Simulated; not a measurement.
## From contact to tunnelling in a linear C chain

Aim: how does the conductance of a linear C chain fall as one bond is opened?

Calculated with an electronic-structure code; DFT PBEsol, plane waves, PAW; relaxation of a chain's period, in the first sound run; inputs show where later runs differ.

## Step 1: The structure

The cell holds 1 atom: 1 C. Its edges and angles: a = 7.500 Å, b = 7.500 Å, c = 1.414 Å, α = 90.0°, β = 90.0°, γ = 90.0°. Vacuum lies along a and b. The structure's axis is c.

## Step 2: The relaxed wire

Band widths follow the bond lengths, so the chain is relaxed first. The atoms and the third cell vector are free; the box across stays fixed as vacuum. Moments are seeded so that a magnetic state can form if it lies lower. A Fermi-Dirac smearing is set since the result may be a metal. The pressure printed is a third of the stress's trace over the whole box, vacuum included; only the stress along the axis is relaxed.

File input.yaml:

```yaml
crystal:
  lattice:
    - [7.5, 0.0, 0.0]
    - [0.0, 7.5, 0.0]
    - [0.0, 0.0, 1.4136]
  atoms:
    - { symbol: C, position: [0.5, 0.5, 0.0], spin: 0.3 }
magnetization:
  spin_polarized: true
kpoints:
  mp_grid: { grid: [1, 1, 57] }
scf:
  occupations: { method: fermi_dirac, width: 0.05 }
hamiltonian:
  xc: pbesol
relax:
  cell: { fix: [a, b, alpha, beta, gamma] }
  max_steps: 60
```

Launch:

```bash
> dft run input.yaml --threads 4 --pin off --max-ram 8192MiB --backend cpu --events-out ev --progress --plain --runs-dir out
```

Numbers of over 12 decimals in the logs are rounded to 6 here.

The log of the run:

```text
Engine: dft, x86_64-unknown-linux-gnu
Pseudopotentials: kind: paw
Pseudopotential: C, paw, valence charge 4, recommended cutoff 420 eV (normal), C.paw
Functional definition: PBEsol
  exchange = pbesol_x
  correlation = pbesol_c
Crystal: 1 atoms, lattice volume = 79.515 Å³
Basis set: ecut = 420 eV, 1581 PW (Γ), exchange–correlation on 108×108×20 points (8 copies of the dense FFT grid, shifted against one another)
Bands: 7, of which v1, the nominal top of the filled ones, is band 2 counted from 1 (1 counted from 0)
Symmetry: 16 space group operations
Space group: P4/mmm (ITA 123), of the structure as read, at distance tolerance 4.3e-5 Å
Magnetic group: BNS 123.339 (UNI 999), of the structure as read, at distance tolerance 4.3e-5 Å
k-points: 29 of 57
Non-local potential: C, projectors of the file, l = 0: 2, l = 1: 2, l = 2: 1
PAW form: soft (Blöchl's): semilocal exchange-correlation on the pseudo side does not see the compensation charge
PAW frozen core: C, regenerated for the run's functional, and the local potential with it (the file was generated under x = pbe(κ = 0.804, μ = 0.219515), c = pbe(β = 0.066725))
PAW one-centre angular grid: C, 110 points (default); XC on 64 Gauss nodes
Initial density: superposition of atomic densities (neutral atoms: chi_scale 0, normalization atom)
Starting moments: Σ|m| = 0.3 μB on 1 of 1 site
Initial wavefunctions: pseudopotential atomic-orbital guess
Functional: x = pbesol(κ = 0.804, μ = 0.123457), c = pbesol(β = 0.046)
SCF iter   1: F=—  HF=-245.303968 eV  |F-HF|=—  |Δ(HF+E_count)|=         —  Δρ=1.98e-2 (↑1.34e-2 ↓1.98e-2)  dr2=7.07e-1  dr2_m=2.92e-2  M=0.042 μB ∫|m|=0.043 μB  β_m=0.30  ethr=3.10e-3  ⟨swp⟩=6.2  Hψ=3245  notcnv=0
preconditioner: auto → none  [insulator: Δε(μ)=0.439 eV  Ē_g=16.342 eV  σ=0.050 eV  W_gap=0.55  n_scr=8 (ndim 8)  ℏωp=7.3 eV  f_vac=0.680  D(μ)=0.41/eV (n_scr^D=4)  ε∞_Penn≈1.2]
SCF iter   2: F=—  HF=-245.113319 eV  |F-HF|=—  |Δ(HF+E_count)|=   1.91e-1  Δρ=1.21e-2 (↑8.38e-3 ↓1.21e-2)  dr2=2.08e-1  dr2_m=1.57e-2  M=0.036 μB ∫|m|=0.037 μB  β_m=0.30  ethr=3.10e-3  ⟨swp⟩=3.0  Hψ=1189  notcnv=0  defer=28
SCF iter   3: F=—  HF=-245.048878 eV  |F-HF|=—  |Δ(HF+E_count)|=   6.44e-2  Δρ=4.50e-3 (↑4.50e-3 ↓3.71e-3)  dr2=7.75e-3  dr2_m=7.97e-3  M=0.034 μB ∫|m|=0.035 μB  β_m=0.30  ethr=3.10e-3  ⟨swp⟩=2.1  Hψ=725  notcnv=0  defer=28
SCF iter   4: F=—  HF=-245.051986 eV  |F-HF|=—  |Δ(HF+E_count)|=   3.11e-3  Δρ=2.56e-3 (↑2.19e-3 ↓2.56e-3)  dr2=3.38e-4  dr2_m=4.06e-3  M=0.032 μB ∫|m|=0.033 μB  β_m=0.30  ethr=1.94e-4  ⟨swp⟩=2.7  Hψ=701  notcnv=0  defer=42
SCF iter   5: F=—  HF=-245.053623 eV  |F-HF|=—  |Δ(HF+E_count)|=   1.64e-3  Δρ=1.75e-3 (↑1.75e-3 ↓1.73e-3)  dr2=5.65e-6  dr2_m=2.20e-3  M=0.030 μB ∫|m|=0.030 μB  β_m=0.30  ethr=8.45e-6  ⟨swp⟩=2.5  Hψ=585  notcnv=0  defer=42
SCF iter   6: F=—  HF=-245.054572 eV  |F-HF|=—  |Δ(HF+E_count)|=   9.49e-4  Δρ=1.31e-3 (↑1.30e-3 ↓1.31e-3)  dr2=5.00e-7  dr2_m=1.24e-3  M=0.026 μB ∫|m|=0.026 μB  β_m=0.30  ethr=1.41e-7  ⟨swp⟩=2.1  Hψ=721  notcnv=0  defer=40
SCF iter   7: F=—  HF=-245.055103 eV  |F-HF|=—  |Δ(HF+E_count)|=   5.31e-4  Δρ=1.01e-3 (↑1.01e-3 ↓1.00e-3)  dr2=1.68e-9  dr2_m=7.36e-4  M=0.023 μB ∫|m|=0.023 μB  β_m=0.30  ethr=1.25e-8  ⟨swp⟩=2.5  Hψ=535  notcnv=0  defer=40
Mixer restart at iter 7: flushing history
spin-set hold released at iteration 7 (site moments contracting): the magnetisation degrees of freedom join the quasi-Newton model from the next iteration; the mixer history was flushed
SCF iter   8: F=—  HF=-245.055421 eV  |F-HF|=—  |Δ(HF+E_count)|=   3.18e-4  Δρ=7.88e-4 (↑7.88e-4 ↓7.88e-4)  dr2=9.06e-10  dr2_m=4.52e-4  M=0.020 μB ∫|m|=0.020 μB  β_m=0.60  ethr=4.21e-11  ⟨swp⟩=3.7  Hψ=689  notcnv=0  defer=40
SCF iter   9: F=—  HF=-245.055976 eV  |F-HF|=—  |Δ(HF+E_count)|=   5.55e-4  Δρ=1.75e-4 (↑1.75e-4 ↓1.75e-4)  dr2=3.49e-11  dr2_m=2.22e-5  M=0.006 μB ∫|m|=0.006 μB  β_m=0.82  ethr=2.26e-11  ⟨swp⟩=4.1  Hψ=740  notcnv=0  defer=41
SCF iter  10: F=—  HF=-245.056013 eV  |F-HF|=—  |Δ(HF+E_count)|=   3.71e-5  Δρ=2.95e-5 (↑2.95e-5 ↓2.95e-5)  dr2=1.86e-11  dr2_m=6.34e-7  M=0.001 μB ∫|m|=0.001 μB  β_m=0.91  ethr=1.00e-12  ⟨swp⟩=4.8  Hψ=804  notcnv=0  defer=41
SCF iter  11: F=—  HF=-245.056014 eV  |F-HF|=—  |Δ(HF+E_count)|=   8.62e-7  Δρ=2.96e-6 (↑2.96e-6 ↓2.87e-6)  dr2=1.47e-11  dr2_m=6.19e-9  M=-0.000 μB ∫|m|=0.000 μB  β_m=0.96  ethr=1.00e-12  ⟨swp⟩=4.2  Hψ=936  notcnv=0
SCF iter  12: F=—  HF=-245.056014 eV  |F-HF|=—  |Δ(HF+E_count)|=   8.57e-9  Δρ=3.77e-7 (↑3.77e-7 ↓3.14e-7)  dr2=1.25e-11  dr2_m=8.55e-11  M=0.000 μB ∫|m|=0.000 μB  β_m=0.84  ethr=1.00e-12  ⟨swp⟩=3.0  Hψ=797  notcnv=0
SCF iter  13: F=-245.056014 eV  HF=-245.056014 eV  |F-HF|=1.76e-12  |Δ(HF+E_count)|=  1.56e-10  Δρ=7.40e-8 (↑5.27e-8 ↓7.40e-8)  dr2=1.64e-12  dr2_m=2.73e-12  M=0.000 μB ∫|m|=0.000 μB  ethr=1.00e-12  ⟨swp⟩=2.0  Hψ=680  notcnv=0
WARN: the starting moments were not kept: the SCF closed with an absolute magnetisation of 2.3e-6 μB, where they sum to 0.3 μB in size (1 site). That is at most 0.1 of that sum. Measured as dr2_m measures the in/out step, that magnetisation stands 2.7e-12 eV from none, at or under the dr2_threshold of 1.0e-7 eV: it is no larger than a step whose dr2_m would equal this threshold. The system may hold no moment; this SC [...]
SCF 1 converged in 13 iterations: F = -245.056014 eV  dr2 = 1.64e-12
  greatest PAW one-centre occupation: 0.627 electrons in one spin orbital (limit 2), on the C atom at site 0 (counted from 0), in its partial waves of l = 0
relax step   1: F+E_penalty+E_count = -245.05601353 eV  Δ(F+E_penalty+E_count) = +0.000e0 eV  max|allowed force component| = 0.000e0 eV/Å  Δτ_max = 0.0000 Å  P = -6.720 GPa  Ω = 79.515 Å³  fix = [a, b, alpha, beta, gamma]  reactions: a +0.017, b +0.017 GPa  (13 SCF iters, dr2 threshold 1.00e-7 eV, accepted)
Crystal: 1 atoms, lattice volume = 75.639 Å³
Basis set: ecut = 420 eV, 1501 PW (Γ), exchange–correlation on 108×108×20 points (8 copies of the dense FFT grid, shifted against one another)
Initial density: handed on by an earlier stage of this run
Starting moments: Σ|m| = 0.3 μB on 1 of 1 site; this step starts from the density that it was given
Initial wavefunctions: those handed on with the density
iter 1 solved again at ethr=1.73e-3 eV; its pass at ethr=3.10e-3 eV (dr2=6.94e-2 eV) is discarded
SCF iter   1: F=—  HF=-245.479981 eV  |F-HF|=—  |Δ(HF+E_count)|=         —  Δρ=4.93e-3 (↑4.48e-3 ↓4.93e-3)  dr2=7.05e-2  dr2_m=8.19e-5  M=0.005 μB ∫|m|=0.005 μB  β_m=0.30  ethr=1.73e-3  ⟨swp⟩=1.0  Hψ=4200  notcnv=0
[...]
iter 6 did not close the SCF: its close was put off for a magnetic moment that had not settled (scf_convergence_deferred on its scf_iter line)
SCF iter   6: F=-245.587256 eV  HF=-245.587256 eV  |F-HF|=1.23e-8  |Δ(HF+E_count)|=   4.44e-7  Δρ=4.84e-6 (↑4.84e-6 ↓4.68e-6)  dr2=1.13e-9  dr2_m=1.43e-8  M=0.000 μB ∫|m|=0.000 μB  β_m=0.96  ethr=2.60e-10  ⟨swp⟩=3.9  Hψ=922  notcnv=0
iter 7 did not close the SCF: its close was put off for a magnetic moment that had not settled (scf_convergence_deferred on its scf_iter line)
SCF iter   7: F=-245.587256 eV  HF=-245.587256 eV  |F-HF|=1.92e-11  |Δ(HF+E_count)|=   2.43e-8  Δρ=2.29e-7 (↑2.22e-7 ↓2.29e-7)  dr2=5.71e-11  dr2_m=1.28e-11  M=-0.000 μB ∫|m|=0.000 μB  β_m=0.95  ethr=2.83e-11  ⟨swp⟩=1.3  Hψ=1150  notcnv=0
SCF iter   8: F=-245.587256 eV  HF=-245.587256 eV  |F-HF|=5.68e-14  |Δ(HF+E_count)|=  2.67e-12  Δρ=1.69e-8 (↑1.66e-8 ↓1.69e-8)  dr2=1.53e-13  dr2_m=1.57e-13  M=0.000 μB ∫|m|=0.000 μB  ethr=1.43e-12  ⟨swp⟩=1.0  Hψ=1050  notcnv=0
the starting moments were not kept: the SCF closed with an absolute magnetisation of 1.6e-7 μB, where they sum to 0.3 μB in size (1 site). That is at most 0.1 of that sum. Measured as dr2_m measures the in/out step, that magnetisation stands 1.8e-14 eV from none, at or under the dr2_threshold of 1.0e-7 eV: it is no larger than a step whose dr2_m would equal this threshold.
SCF 3 converged in 8 iterations: F = -245.587256 eV  dr2 = 1.53e-13
  greatest PAW one-centre occupation: 0.696 electrons in one spin orbital (limit 2), on the C atom at site 0 (counted from 0), in its partial waves of l = 0
relax step   3: F+E_penalty+E_count = -245.58725585 eV  Δ(F+E_penalty+E_count) = -1.375e-1 eV  max|allowed force component| = 0.000e0 eV/Å  Δτ_max = 0.0000 Å  P = +0.428 GPa  Ω = 71.762 Å³  energy of the carried Pulay correction = +2.367e-3 eV  fix = [a, b, alpha, beta, gamma]  reactions: a +0.032, b +0.032 GPa  (8 SCF iters, dr2 threshold 1.00e-7 eV, accepted)
[...]
relax step   4: F+E_penalty+E_count = -245.58832128 eV  Δ(F+E_penalty+E_count) = -1.065e-3 eV  max|allowed force component| = 0.000e0 eV/Å  Δτ_max = 0.0000 Å  P = +0.010 GPa  Ω = 72.081 Å³  energy of the carried Pulay correction = +2.263e-3 eV  fix = [a, b, alpha, beta, gamma]  reactions: a +0.032, b +0.032 GPa  (7 SCF iters, dr2 threshold 1.00e-7 eV, accepted)
[...]
relax step   5: F+E_penalty+E_count = -245.58694512 eV  Δ(F+E_penalty+E_count) = +1.376e-3 eV  max|allowed force component| = 0.000e0 eV/Å  Δτ_max = 0.0000 Å  P = -0.014 GPa  Ω = 72.081 Å³  fix = [a, b, alpha, beta, gamma]  reactions: a +0.012, b +0.012 GPa  stress off target by 6.72e-2 GPa on what of the cell is left free  SCF on the basis re-selected at this cell (its energy is not comparable with the rows above)  (5 SCF iters)
[...]
relax step   6: F+E_penalty+E_count = -245.58695515 eV  Δ(F+E_penalty+E_count) = -1.003e-5 eV  max|allowed force component| = 0.000e0 eV/Å  Δτ_max = 0.0000 Å  P = +0.008 GPa  Ω = 72.064 Å³  energy of the carried Pulay correction = +6.409e-6 eV  fix = [a, b, alpha, beta, gamma]  reactions: a +0.012, b +0.012 GPa  (6 SCF iters, dr2 threshold 1.13e-8 eV, accepted)
iter 1 solved again at ethr=6.42e-8 eV; its pass at ethr=3.10e-3 eV (dr2=2.57e-6 eV) is discarded
SCF iter   1: F=—  HF=-245.586953 eV  |F-HF|=—  |Δ(HF+E_count)|=         —  Δρ=2.78e-7 (↑2.75e-7 ↓2.78e-7)  dr2=1.81e-11  dr2_m=1.57e-13  M=0.000 μB ∫|m|=0.000 μB  β_m=0.30  ethr=6.42e-8  ⟨swp⟩=3.3  Hψ=4461  notcnv=0
eigensolver tolerance schedule: the retry pair's looser diagonalisation over-reported the residual by 142147.79 of it (diagonalisation noise at an unbounded share of the residual, at the tolerance the schedule requests for it); recorded, not acted on — ethr = c·dr2/N_el stays at c = 1.0e-1
preconditioner: auto → none  [insulator: Δε(μ)=0.744 eV  Ē_g=19.241 eV  σ=0.050 eV  W_gap=0.75  n_scr=12 (ndim 8)  ℏωp=8.7 eV  f_vac=0.734  D(μ)=0.53/eV (n_scr^D=4)  ε∞_Penn≈1.2]
SCF iter   2: F=—  HF=-245.586953 eV  |F-HF|=—  |Δ(HF+E_count)|=   2.26e-9  Δρ=1.87e-7 (↑1.86e-7 ↓1.87e-7)  dr2=8.00e-12  dr2_m=7.50e-14  M=0.000 μB ∫|m|=0.000 μB  β_m=0.52  ethr=1.00e-12  ⟨swp⟩=3.6  Hψ=1528  notcnv=0
SCF iter   3: F=-245.586953 eV  HF=-245.586953 eV  |F-HF|=6.25e-12  |Δ(HF+E_count)|=  5.59e-11  Δρ=5.47e-8 (↑5.26e-8 ↓5.47e-8)  dr2=9.90e-13  dr2_m=2.32e-14  M=0.000 μB ∫|m|=0.000 μB  ethr=1.00e-12  ⟨swp⟩=3.8  Hψ=1299  notcnv=0
the starting moments were not kept: the SCF closed with an absolute magnetisation of 2.0e-7 μB, where they sum to 0.3 μB in size (1 site). That is at most 0.1 of that sum. Measured as dr2_m measures the in/out step, that magnetisation stands 2.3e-14 eV from none, at or under the dr2_threshold of 1.0e-11 eV: it is no larger than a step whose dr2_m would equal this threshold.
SCF 7 converged in 3 iterations: F = -245.586953 eV  dr2 = 9.90e-13
relax step   7: F+E_penalty+E_count = -245.58695265 eV  Δ(F+E_penalty+E_count) = +2.508e-6 eV  max|allowed force component| = 0.000e0 eV/Å  Δτ_max = 0.0000 Å  P = +0.008 GPa  Ω = 72.064 Å³  fix = [a, b, alpha, beta, gamma]  reactions: a +0.012, b +0.012 GPa  stress off target by 8.52e-4 GPa on what of the cell is left free  SCF on the basis re-selected at this cell (its energy is not comparable with the rows above)  (3 SCF iters)
basis re-selected at this cell: Δ(F+E_penalty+E_count) = +2.508e-6 eV, ΔP = +0.000 GPa vs the last step (what re-selecting the basis moved, of the pressure what is left beyond the Pulay correction that the steps carried, after the strain that the cell walked since its last selection, with what the two solves' SCF thresholds leave and, on support functions, any second-order correction that the steps lacked; it is no measure of the basis error at this ecutwfc). This SCF's stress stands 8.52e-4 GPa from its target on what of the cell is left free (relax.cell.stress_tol is 5.00e-2 GPa) and its largest allowed force component is 0.00e0 eV/Å (relax.f_tol is 1.00e-2 eV/Å): [rest of the remark cut]
SCF converged after 3 iterations
Magnetization: 0.0000 μB (2.0000 up, 2.0000 down)
Absolute magnetization: 0.0000 μB (∫|ρ↑−ρ↓|, with the PAW one-centre terms)
Spin contamination: 0.0000 ħ² per cell (⟨S²⟩ above its minimum at these occupations)
Per-site moments (μB) at R_I (Å): [(5.918227340469377e-8, 0.528466)]
Free energy (F): -245.586953 eV
Harris-Foulkes:  -245.586953 eV  (|F-HF|=6.25e-12)
Internal energy: -245.583006 eV  (E = F + TS)
E sigma→0 (E₀):  -245.584979 eV
Entropy (-TS):   -0.003946 eV (-3.946 meV/atom)
Fermi energy:    -3.962766 eV
--- Per-component energies (eV) ---
  E_band       = -48.283967
  E_kinetic    = 88.336037
  E_local      = -462.643662  (includes V_loc(G=0)·N_el)
  E_nonlocal   = 28.033518
  E_hartree    = 181.077484
  E_xc         = -46.126360
  E_vxc        = -57.143164  (∫ρ·V_xc dr)
  E_paw        = -95.550897  (= ΣΔE_a)
  E_vpaw       = -7.021661  (= ΣTr[D̂ρ^β])
  E_aug_tail   = 0.000009  (compensation charges beyond the density's cutoff)
  E_ewald      = 61.269765
  E_core_change = 0.021101  (= ΣΔE_core)
  E_smearing   = -0.003946  (= −TS)
  E_closure    = -0.000000  (closes the sum)
  Σ components = -245.586953   (vs F -245.586953, Δ=0.00e0)
--- Forces (eV/Å), atoms counted from 1 ---
  atom   1  C      0.00000000     0.00000000     0.00000000
  max |Σ_I F_I| component: 3.16e-30 eV/Å
--- Stress (GPa, compression-positive) ---
        0.012172       0.000000       0.000000
        0.000000       0.012172       0.000000
        0.000000       0.000000      -0.000852
  P = ⅓ Tr σ = 0.0078 GPa (0.078 kbar)
--- Relaxed structure (5 steps of the walk, 5 accepted, 2 SCFs on fresh bases) ---
  F+E_penalty+E_count = -245.58695265 eV   max|allowed force component| = 0.000e0 eV/Å   (the final SCF, on the basis selected at the relaxed cell)
  cell:  # Å, volume = 72.0635 Å³
    - [7.5, 0.0, 0.0]
    - [0.0, 7.5, 0.0]
    - [0.0, 0.0, 1.281130]
  atoms:
    - { symbol: C, position: [0.5, 0.5, 0.0] }
```

Elapsed: 9.1 s, on 4 threads of AMD EPYC 9R14 (Zen 4), shared host; peak memory 0.43 GiB.

The steps of the relaxation:

| step | energy less that of the first step (eV) | largest force component (eV/Å) | pressure (GPa) | volume (Å³) |
| --- | --- | --- | --- | --- |
| 1 | 0.0000 | 0.0000 | -6.72 | 79.52 |
| 2 | -0.3937 | 0.0000 | -3.86 | 75.64 |
| 3 | -0.5312 | 0.0000 | 0.43 | 71.76 |
| 4 | -0.5323 | 0.0000 | 0.01 | 72.08 |
| 5* | -0.5309 | 0.0000 | -0.01 | 72.08 |
| 6 | -0.5309 | 0.0000 | 0.01 | 72.06 |
| 7* | -0.5309 | 0.0000 | 0.01 | 72.06 |

Relaxation steps marked * repeat the geometry before them on a plane-wave basis chosen anew for their cell, so energy and pressure can jump there.

| cell as run | before | after | change |
| --- | --- | --- | --- |
| c (Å) | 1.414 | 1.281 | -9.4 % |

The relaxed structure:

```
C
1.0
     7.50000    0.00000    0.00000
     0.00000    7.50000    0.00000
     0.00000    0.00000    1.28113
C
1
Direct
  0.50000 0.50000 0.00000
```

This step gave:

```
energy at zero smearing    : -245.5850 eV
cell length along the wire : 1.281 Å
```

The cell's length comes to 1.281 Å with no moment.

## Step 3: Bands of the perfect wire

This step: DFT PBEsol, plane waves, PAW; channels and complex bands of a perfect chain.

At the relaxed period the Bloch states of the perfect chain are found at each energy: those that move forward count the open channels, and those that decay describe how a disturbance dies away inside the wire itself. An energy step of 0.035 eV is under the 0.039 eV that the program asks for its thermal average at 300 K.

input.yaml, the sections that differ from step 2:

```yaml
crystal:
  lattice:
    - [7.5, 0.0, 0.0]
    - [0.0, 7.5, 0.0]
    - [0.0, 0.0, 1.2811296265]
  atoms:
    - { symbol: C, position: [0.5, 0.5, 0.0] }
kpoints:
  mp_grid: { grid: [1, 1, 63] }
output:
  transmission:
    e_range: [-2, 2]
    de: 0.035
    kmesh: [1, 1]
    reduced_basis: true
    leads: [[0, 0]]
# scf, hamiltonian: as in step 2
# magnetization: removed
# relax: removed
```

The log of the run:

```text
[...]
Crystal: 1 atoms, lattice volume = 72.064 Å³
Basis set: ecut = 420 eV, 1389 PW (Γ)
Bands: 6, of which v1, the nominal top of the filled ones, is band 2 counted from 1 (1 counted from 0)
Symmetry: 16 space group operations
[...]
k-points: 32 of 63
[...]
SCF iter   1: F=—  HF=-245.585114 eV  |F-HF|=—  |Δ(HF+E_count)|=         —  Δρ=3.01e-3  dr2=2.47e-3  ethr=1.77e-3  ⟨swp⟩=5.6  Hψ=1647  notcnv=0
[...]
SCF iter   6: F=-245.587383 eV  HF=-245.587383 eV  |F-HF|=1.17e-11  |Δ(HF+E_count)|=   1.85e-9  Δρ=1.64e-7  dr2=1.85e-11  ethr=4.57e-12  ⟨swp⟩=2.8  Hψ=776  notcnv=0
SCF 1 converged in 6 iterations: F = -245.587383 eV  dr2 = 1.85e-11
[...]
transmission: 2 of 12 steps passed
transmission: 4 of 12 steps passed
[...]
transmission: 12 of 12 steps passed
SCF converged after 6 iterations
Free energy (F): -245.587383 eV
[...]
Internal energy: -245.583812 eV  (E = F + TS)
E sigma→0 (E₀):  -245.585598 eV
Entropy (-TS):   -0.003571 eV (-3.571 meV/atom)
Fermi energy:    -3.723889 eV
[...]
--- Band table (eV; the first three rows and the last of 32) ---
[...]
--- Transmission ---
  basis      : 497 plane waves across, 2 finite elements along
  points     : 1, standing for a mesh of 1 x 1
  filling    : by the input's occupations and mesh, since the crystals that have channels conduct as metals do. If one of these is a semiconductor, that mesh has misplaced its level
  energies   : 115 from -2.000000 to 1.990000 eV about the Fermi level, 0.035000 eV apart; the leads are filled to 0.000000 eV, and channels, transmission and decay are at -0.005000 eV
  crystal 0  : C1, at the sites [0, 0], period 1.2811 Å: whole cells are its period
    offset         : up to 0.0000 Å between an atom of the period and one for which it stands
    filled         : 112.8 meV over the level at which it is neutral
    channels       : 2.000000e0 a spin
    conductance    : 2.7549e14 S/m² at 300 K; may be off by some 0.0 % by where its bands' edges are placed, 0.0 % from the distance to neutral
```

Run time: 2.8 s. Hardware: 4 threads; peak memory 0.48 GiB.

The column dr2 measures how far the density is from self-consistency, as an energy; F and HF (Harris–Foulkes) agree once it is small.

This step gave:

```yaml
energy_at_zero_smearing: -245.5856 eV
channels_at_the_energy_nearest_the_fermi_level_one_spin: 2
conductance_of_the_lead_as_this_run_defines_it: 2.000 G₀
band_gap: 0 eV
```

The open channels of the lead, one spin stays at 2 for energy from -2 to 1.99 eV.

The slowest values at each energy, most degenerate partners merged, listed up to 1.5 1/Å. The Im kz of the slowest decaying states by energy, zero at the Fermi level:

| energy (eV) | decay 1 (Å⁻¹) | decay 2 (Å⁻¹) | decay 3 (Å⁻¹) | decay 4 (Å⁻¹) |
| --- | --- | --- | --- | --- |
| -2.000 | 0.877 | 1.28 | 1.48 | - |
| -1.790 | 0.879 | 1.26 | 1.46 | - |
| -1.615 | 0.880 | 1.24 | 1.44 | 1.49 |
| -1.405 | 0.881 | 1.22 | 1.42 | 1.47 |
| -1.195 | 0.882 | 1.19 | 1.40 | 1.45 |
| -0.985 | 0.882 | 1.17 | 1.38 | 1.43 |
| -0.810 | 0.881 | 1.15 | 1.37 | 1.42 |
| -0.600 | 0.881 | 1.13 | 1.35 | 1.40 |
| -0.390 | 0.879 | 1.10 | 1.33 | 1.38 |
| -0.215 | 0.878 | 1.08 | 1.31 | 1.36 |
| -0.005 | 0.876 | 1.05 | 1.29 | 1.34 |
| 0.205 | 0.873 | 1.02 | 1.26 | 1.32 |
| 0.415 | 0.870 | 0.996 | 1.24 | 1.30 |
| 0.590 | 0.868 | 0.972 | 1.22 | 1.28 |
| 0.800 | 0.864 | 0.943 | 1.20 | 1.26 |
| 1.010 | 0.859 | 0.912 | 1.18 | 1.24 |
| 1.185 | 0.856 | 0.886 | 1.16 | 1.22 |
| 1.395 | 0.850 | 0.853 | 1.13 | 1.20 |
| 1.605 | 0.819 | 0.845 | 1.11 | 1.17 |
| 1.815 | 0.784 | 0.839 | 1.09 | 1.15 |

By hand: the program gives 2.7549 × 10^14 S/m² over the cell's cross-section of 56.25 Å² = 5.625 × 10^-19 m², so one cell conducts 1.550 × 10^-4 S. Divided by G0 = 2e²/h = 7.748 × 10^-5 S this is 2.00 G0, a resistance of 6.45 kΩ.

At the computed energy nearest the Fermi level there are 2 channels a spin, and the thermal average gives 2.00 G₀.

(Continued in part 2 of 4.)

[Logs are printed without paths, hosts, clocks, repeated set-up lines and the standing remarks that a program may print on its own settings, such as how far it seeks lower states.]

[Hosts, paths, dates, database ids (printed as entryN), source tags and the programs' standing remarks are cut or masked in the printed files.]
